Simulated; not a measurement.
# λ, α²F and ρ(T) of TlBi2 (P6/mmm), part 3 of 4

Question: is the lattice of TlBi2 (P6/mmm) stable, and if so, what are its coupling constant and resistivity?

DFT PBEsol, scalar-relativistic, plane waves, PAW.

So far. Step 5 (Phonons: q 3×3×2, k 6×6×6): Among the solved wavevectors the lowest mode, translations apart, is 19.5 cm⁻¹, so these are real on this k mesh. This mesh lacks the wavevector at which the coarser one was unstable. The relaxed cell has a = 5.626, c = 3.345 Å (conventional setting).

## 6. Coupling and resistivity: q 3×3×2, k 6×6×6, scattering 8×8×12

Phonons, couplings and the Boltzmann equation in one run.

Contents of input.yaml:

```yaml
crystal:
  lattice:
    - [5.6256862441, 0.0, 0.0]
    - [-2.8128431221, 4.8719872011, 0.0]
    - [0.0, 0.0, 3.3445835489]
  atoms:
    - { symbol: Tl, position: [0.0, 0.0, 0.0] }
    - { symbol: Bi, position: [0.6666666667, 0.3333333333, 0.5] }
    - { symbol: Bi, position: [0.3333333333, 0.6666666667, 0.5] }
kpoints:
  mp_grid: { grid: [6, 6, 6] }
hamiltonian:
  xc: pbesol
scf:
  occupations: { method: methfessel_paxton, width: 0.2 }
output:
  eigenvalues: true
phonons:
  method: dfpt
  qmesh: [3, 3, 2]
  temperatures: { t_max: 1000, t_step: 50 }
  qpath:
    path:
      - [[0.0, 0.0, 0.0], [0.5, 0.0, 0.0], [0.33333333, 0.33333333, 0.0], [0.0, 0.0, 0.0], [0.0, 0.0, 0.5], [0.5, 0.0, 0.5], [0.33333333, 0.33333333, 0.5], [0.0, 0.0, 0.5]]
      - [[0.5, 0.0, 0.5], [0.5, 0.0, 0.0]]
      - [[0.33333333, 0.33333333, 0.5], [0.33333333, 0.33333333, 0.0]]
    npoints: 10
  electrical_resistivity:
    mesh: [8, 8, 12]
    temperatures: [20.0, 50.0, 80.0, 100.0, 150.0, 200.0, 273.0, 300.0, 400.0, 500.0, 600.0, 800.0]
  superconductivity: { mesh: [8, 8, 12] }
```

Run with:

```sh
$ dft run input.yaml --threads 8 --pin off --max-ram 16384MiB --backend cpu --events-out ev --progress --plain --runs-dir out
```

Numbers of over 12 decimals in the logs are rounded to 6 here.

The program printed:

```text
[...]
Crystal: 3 atoms, lattice volume = 91.669 Å³
Basis set: ecut = 420 eV, 1823 PW (Γ), exchange–correlation on 80×80×48 points (8 copies of the dense FFT grid, shifted against one another)
Bands: 26, of which v1, the nominal top of the filled ones, is band 22 counted from 1 (21 counted from 0)
Symmetry: 24 space group operations
k-points: 28 of 216
[...]
SCF iter   1: F=—  HF=-35779.740930 eV  |F-HF|=—  |Δ(HF+E_count)|=         —  Δρ=2.30e-3  dr2=8.12e-3  ethr=1.77e-3  ⟨swp⟩=5.9  Hψ=3228  notcnv=0
[...]
SCF iter   9: F=-35779.736705 eV  HF=-35779.736705 eV  |F-HF|=0.00e0  |Δ(HF+E_count)|=  7.28e-12  S|Δr|=    0.00e0  Δρ=7.24e-8  dr2=3.95e-12  ethr=1.00e-12  ⟨swp⟩=5.5  Hψ=4233  notcnv=0
SCF 1 converged in 9 iterations: F = -35779.736705 eV  dr2 = 3.95e-12
[...]
SCF iter   1: F=—  HF=-35779.740930 eV  |F-HF|=—  |Δ(HF+E_count)|=         —  Δρ=2.30e-3  dr2=8.12e-3  ethr=1.77e-3  ⟨swp⟩=5.9  Hψ=3228  notcnv=0
[...]
SCF iter   9: F=-35779.736705 eV  HF=-35779.736705 eV  |F-HF|=7.28e-12  |Δ(HF+E_count)|=  7.28e-12  S|Δr|=    0.00e0  Δρ=7.24e-8  dr2=3.94e-12  ethr=1.00e-12  ⟨swp⟩=1.6  Hψ=2321  notcnv=0
SCF 2 converged in 9 iterations: F = -35779.736705 eV  dr2 = 3.94e-12
[...]
SCF converged after 9 iterations
[...]
Free energy (F): -35779.736705 eV
[...]
Internal energy: -35779.732150 eV  (E = F + TS)
E sigma→0 (E₀):  -35779.735566 eV
Entropy (-TS):   -0.004555 eV (-1.518 meV/atom)
Fermi energy:    11.242153 eV
[...]
--- Band table (eV; the first three rows and the last of 28) ---
  k-point 0: bands = [... 18 lower, 7.7893, 7.7893, 9.0565, 9.0565, 13.3818, 16.7738, 17.7333, 17.9137]
  k-point 1: bands = [... 18 lower, 8.0856, 8.0856, 9.5150, 9.5150, 10.8577, 14.0797, 16.9901, 17.4625]
  k-point 2: bands = [... 18 lower, 8.6302, 8.8139, 8.8139, 10.7476, 10.8135, 10.8135, 13.0734, 15.2933]
  k-point 27: bands = [... 18 lower, 7.2124, 7.2674, 7.2674, 11.6840, 11.6840, 12.3528, 14.3095, 14.3095]
[...]
ASR residual: 8.349e-5 → 0.000e0 eV/Å²; symmetrization residual: 1.024e-6 eV/Å²
  ASR residual per site (eV/Å²): 2.61e-5 8.35e-5 8.35e-5
  Γ frequencies (cm⁻¹): 0.00 0.00 0.00 24.88 34.66 58.06 58.06 95.85 95.85
--- Phonons (arbitrary-q DFPT): 6 irreducible q on the 3×3×2 mesh ---
[...]
interpolated dispersion: 93 rows × 9 modes
[...]
--- Electrical resistivity: potentials and phonons of a 3×3×2 supercell ---
  scattering by harmonic phonons alone, with no dipole-dipole term; scattering by other electrons, impurities, surfaces and spin disorder is left out, and so is spin–orbit coupling
  the resistivity is that of a variational response, whose dependence on the energy is improved iteratively
  at the Fermi level of each mesh (of a tensor a third of its trace):
           mesh   spin    states/(eV spin)  plasma energy (eV)         λ      λ_tr    ħω_log (meV)
         8×8×12                     0.8205              7.9839    1.2118    1.2461           5.150
          4×4×6                    29.0187              7.9205    3.8193   36.9753           6.563
  resistivity on the deck's mesh, µΩ·cm:
     T (K)       trace/3  mesh converged            xx            yy            zz    lowest order   relaxation time
     20.00     6.0456e-1              no     6.7232e-1     6.7232e-1     4.6904e-1       7.2472e-1         6.4549e-1
     50.00      3.2127e0              no      3.4931e0      3.4931e0      2.6519e0        3.4089e0          3.2880e0
     80.00      5.7723e0              no      6.2799e0      6.2799e0      4.7569e0        6.0681e0          5.8793e0
    100.00      7.4203e0              no      8.0757e0      8.0757e0      6.1094e0        7.7941e0          7.5503e0
    150.00      1.1427e1              no      1.2442e1      1.2442e1      9.3972e0        1.1985e1          1.1617e1
    200.00      1.5322e1              no      1.6682e1      1.6682e1      1.2602e1        1.6061e1          1.5575e1
    273.00      2.0886e1              no      2.2738e1      2.2738e1      1.7181e1        2.1902e1          2.1230e1
    300.00      2.2926e1              no      2.4954e1      2.4954e1      1.8871e1        2.4040e1          2.3304e1
    400.00      3.0382e1              no      3.3042e1      3.3042e1      2.5061e1        3.1883e1          3.0886e1
    500.00      3.7732e1              no      4.0993e1      4.0993e1      3.1210e1        3.9632e1          3.8359e1
    600.00      4.5011e1              no      4.8839e1      4.8839e1      3.7356e1        4.7321e1          4.5763e1
    800.00      5.9473e1              no      6.4350e1      6.4350e1      4.9719e1        6.2630e1          6.0466e1
  mean free path at 20 K (of a tensor a third of its trace): 196 nm by what each carries, 164 by the Fermi surface alone
  Hall coefficient in a weak field at 20 K (a third of the trace): 2.083e-11 m³/C (how far it moves between the two finest meshes is not known); by each state's relaxation time: 5.404e-12 m³/C; by a constant relaxation time: -4.613e-11 m³/C
[...]
the resistivity times a path that all electrons share, by the Fermi surface of the deck's mesh alone (a third of the trace): 9.954e-16 Ω·m²
  not converged in the mesh (λ; λ_tr; the resistivity at 20 K by 75.91 %; the resistivity at 50 K by 77.67 %; the resistivity at 80 K by 64.79 %; the resistivity at 100 K by 57.14 %; the resistivity at 150 K by 50.26 %; the resistivity at 200 K by 45.61 %; the resistivity at 273 K by 42.64 %; the resistivity at 300 K by 42.00 %; the resistivity at 400 K by 40.07 %; the resistivity at 500 K by 39.13 %; the resistivity [...]
  vibrations of 18 cells: unjudged by the run; compare a larger repeat
  the changes of the potential over all sites missed a rigid shift's by 0.00 % (the site terms' by 0.02 %)
  between the force constants' wavevectors the phonons are obtained by Fourier interpolation alone: along a vector of fewer than three repeats the shortest translation of the supercell is 6.689 Å, and under 8.120 Å the phonon self-energy is left out by default: enlarge phonons.supercell (under dfpt, phonons.qmesh)
--- Superconductivity: potentials and phonons of a 3×3×2 supercell ---
           mesh         λ    ħω_log (meV)  μ* declared at (meV)
         8×8×12    1.2118           5.150                6.143
          4×4×6    3.8193           6.563                8.459
  λ by the species' shares of the modes' patterns: Tl 0.3391, Bi 0.8727
  with the Fermi level up to 11.9 meV (the hardest mode) off, states and modes as they are: density of states 0.7517 to 0.8363 /eV of one spin and cell, λ 1.1483 to 1.2351
  transition temperature on the deck's mesh (K), isotropic and anisotropic, restricted to the Fermi surface (FSR) and over the full bandwidth (FBW), and the last with the density of states resolved in a narrower window:
        μ*   McMillan   Allen–Dynes      iso. FSR      iso. FBW    aniso. FSR    aniso. FBW  narrow window
      0.08      5.822         6.387         6.270         6.265         6.475         6.466          6.463
      0.10      5.415         5.892         5.712         5.706         5.923         5.914          5.910
      0.12      5.010         5.414         5.177         5.169         5.391         5.383          5.380
      0.13      4.810         5.180         4.917         4.910         5.134         5.126          5.123
      0.14      4.610         4.951         4.663         4.656         4.882         4.874          4.872
      0.16      4.216         4.503         4.173         4.167         4.395         4.389          4.388
      0.20      3.449         3.651         3.267         3.264         3.492         3.491          3.492
  isotope coefficients −∂ln Tc/∂ln M under μ* = 0.13, the force constants as they are, of the isotropic transitions restricted to the Fermi surface and over the full bandwidth: Tl 0.106 and 0.106, Bi 0.350 and 0.350
  gaps at the Fermi level over the full bandwidth under μ* = 0.1, 1.478 K: 0.590 to 1.227 meV
[...]
not converged in the mesh (λ, the transition temperature): between neighbouring meshes, the two finest first, λ moves by 215.18 % and the anisotropic transition temperature over the full bandwidth at μ* = 0.13 by 82.23 %; converged means that the two finest part by at most 2.00 % and 5.00 %
  vibrations of 18 cells: unjudged by the run; compare a larger repeat
[...]
```

Run time: 88 s. Hardware: 8 threads of Arm Neoverse V2, shared host; peak memory 1.1 GiB; 11 min of CPU time.

This step gave:

* resistivity at 300 K: 22.93 μΩ cm, mean of the axes
* coupling constant λ: 1.212
* density of states at the Fermi level: 0.8205 states/eV a spin and cell
* log mean phonon energy ħω_log: 5.15 meV
* transport coupling constant λ_tr: 1.168, 1.168, 1.402 (xx, yy, zz)
* Drude plasma energy: 7.347, 7.347, 9.125 eV (xx, yy, zz)
* resistivity times mean free path: 11.18, 11.18, 7.503 × 10⁻¹⁶ Ω m² (xx, yy, zz)
* second-moment phonon energy ħω₂: 6.143 meV

Resistivity, by row:

```tsv
T (K)	ρ_xx (μΩ cm)	ρ_yy	ρ_zz	ρ by Ziman's lowest order, mean	ρ by relaxation times, mean	within 2 % of the coarser mesh
20	0.6723	0.6723	0.469	0.7247	0.6455	no
50	3.493	3.493	2.652	3.409	3.288	no
80	6.28	6.28	4.757	6.068	5.879	no
100	8.076	8.076	6.109	7.794	7.55	no
150	12.44	12.44	9.397	11.98	11.62	no
200	16.68	16.68	12.6	16.06	15.57	no
273	22.74	22.74	17.18	21.9	21.23	no
300	24.95	24.95	18.87	24.04	23.3	no
400	33.04	33.04	25.06	31.88	30.89	no
500	40.99	40.99	31.21	39.63	38.36	no
600	48.84	48.84	37.36	47.32	45.76	no
800	64.35	64.35	49.72	62.63	60.47	no
```

By its own test the run is not converged in the mesh. λ = 1.21 and 22.9 μΩ cm at 300 K. The run's own test puts 42 % between its two finest meshes on the component of the resistivity at 300 K that moves most, so it is not converged. By the run's own test λ moves by 215 % between its two finest scattering meshes. A coarser mesh gave an imaginary mode at a wavevector that this mesh lacks.

(Continued in part 4 of 4.)

[Logs are printed without paths, hosts, clocks, repeated set-up lines and the standing remarks that a program may print on its own settings, such as how far it seeks lower states.]

[Hosts, paths, dates, database ids (printed as entryN), source tags and the programs' standing remarks are cut or masked in the printed files.]
